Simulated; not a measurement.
## A ladder of settings on twisted 2H-MoS2/Janus WSSe monolayer on bilayer, 38.21° (63 atoms)

The cell holds 63 atoms: 14 Mo, 35 S, 7 W and 7 Se. Cell: a = 8.440 Å, b = 8.440 Å, c = 29.890 Å, α = 90.0°, β = 90.0°, γ = 120.0°. It derives from MoS2 and WSeS. 2H-MoS2 (a = 3.16 A) under Janus WSSe (a = 3.22 A), monolayer on bilayer, commensurate cell of 7 unit cells a layer, twist 38.21 deg, both strained to the mean lattice constant; facing atoms 3.22, 3.18 A apart; 14 A of vacuum; flat layers, displaced by a Gaussian of 0.01 A. Regions: layer 1, 21 atoms (7 Mo and 14 S); layer 2, 21 atoms (7 Mo and 14 S); layer 3, 21 atoms (7 W, 7 S and 7 Se). Vacuum lies along c.

```
method                                           : Kohn-Sham DFT, PBE+D3(BJ), PAW (set soft_2, large core), plane waves (and 3 further levels or steps)
program                                          : unnamed code
settings of one run                              : cutoff 420 eV, 2×2×1 k-mesh, fixed occupations, threads 8, repeats 1×1×1
cost                                             : 9 runs, 22 min in all on 8 threads of Arm Neoverse V1, shared host (the runs of this entry)
notes                                            : The program’s warnings: datasets by core. At 63 atoms the run with support functions high takes roughly 4.6 times the time of plane waves (whose run also made extra analyses, so the like-for-like ratio is larger), in 30 SCF cycles against 16. The geometry was built by rule, was displaced at random and isn’t relaxed at this level: its force components are 0.26 eV/Å r.m.s. Beside vacuum, support functions can miss their usual error bounds without a warning. No spin–orbit coupling is included, so levels derived from the heavy atoms are approximate.
free energy per atom                             : -3044.0072 eV/atom
r.m.s. force component                           : 0.2551 eV/Å
spacing of highest filled and lowest empty level : 1.181 eV
wall time of the 8 DFT runs                      : 22 min
```

Tightening the reference moves its forces by 0.15 % with a cutoff of 600 eV and 1.4 % with the k-mesh 3×3×1, so it isn't converged in k-sampling. Of the other numerical variants, support functions high (0.18 %) stays within 1 % of the reference; Γ point alone (15 %) lies over 1 %. The change to small-core PAW moves the forces by 3.6 meV/Å r.m.s. (1.4 %). Left aside here: functional r2SCAN+D3(BJ) (small core, 500 eV) (103 meV/Å) and basis.ecutwfc = "18.4 Ry", hamiltonian.hubbard.double_counting = "fll" and hamiltonian.hubbard.sites = [{"species": "W", "l": "d", "u_eff": 5.0}] (47 meV/Å).

[Logs are printed without paths, hosts, clocks, repeated set-up lines and the standing remarks that a program may print on its own settings, such as how far it seeks lower states.]

[Hosts, paths, dates, database ids (printed as entryN), source tags and the programs' standing remarks are cut or masked in the printed files.]
